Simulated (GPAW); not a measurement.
### MoSi2P4 monolayer: work function by functional and basis

The cell holds 7 atoms: 4 P, 2 Si and 1 Mo. Cell: a = 3.461 Å, b = 3.461 Å, c = 25.464 Å, α = 90.0°, β = 90.0°, γ = 120.0°. Vacuum lies along c.

- method: GPAW, PAW setups; slab in vacuum (and 2 further levels or steps)
- program: GPAW 26.7.0
- settings of one run: mode pw, cutoff 400 eV, PBE, k mesh (9, 9), fermi-dirac smearing, smearing width 0.05 eV, nbands 200, dipole on, probe 5.8 Å, vac 8 Å
- cost: 9 runs, 27 min in all on 1 thread of Arm Neoverse V2, shared host (the runs of this entry)
- notes: Work functions of a gapped slab move with the place of the Fermi level in the gap; over the runs without a planted fault the highest filled level on the mesh lies 5.22 (lcao) to 5.77 eV (vdW-DF2) under the upper vacuum level. The layer’s cell and atoms come from the relaxation; spin-orbit coupling and temperature are left out.
- work function, upper and lower face (Fermi level placed in the gap by the smearing): 4.979 and 4.988 eV
- ionisation energy from the upper face (highest filled level on the mesh): 5.43 eV
- electron affinity from the upper face (lowest empty Kohn-Sham level on the mesh): 4.53 eV
- dipole along the normal: 5.1e-4 e Å

With plane waves and PBE the ionisation energy from the upper face is 5.43 eV and the Kohn-Sham electron affinity 4.53 eV. The levels nearest the Fermi level on the mesh lie 0.895 eV apart, so the slab is gapped there: the smearing puts the Fermi level inside the gap, and from either face the ionisation energy is the work function plus 0.45 eV. Both are Kohn-Sham levels on the mesh, and semilocal gaps are too small, so the affinity tends to come out too large and the ionisation energy too small.

[Hosts, paths, dates, database ids (printed as entryN), source tags and the programs' standing remarks are cut or masked in the printed files.]
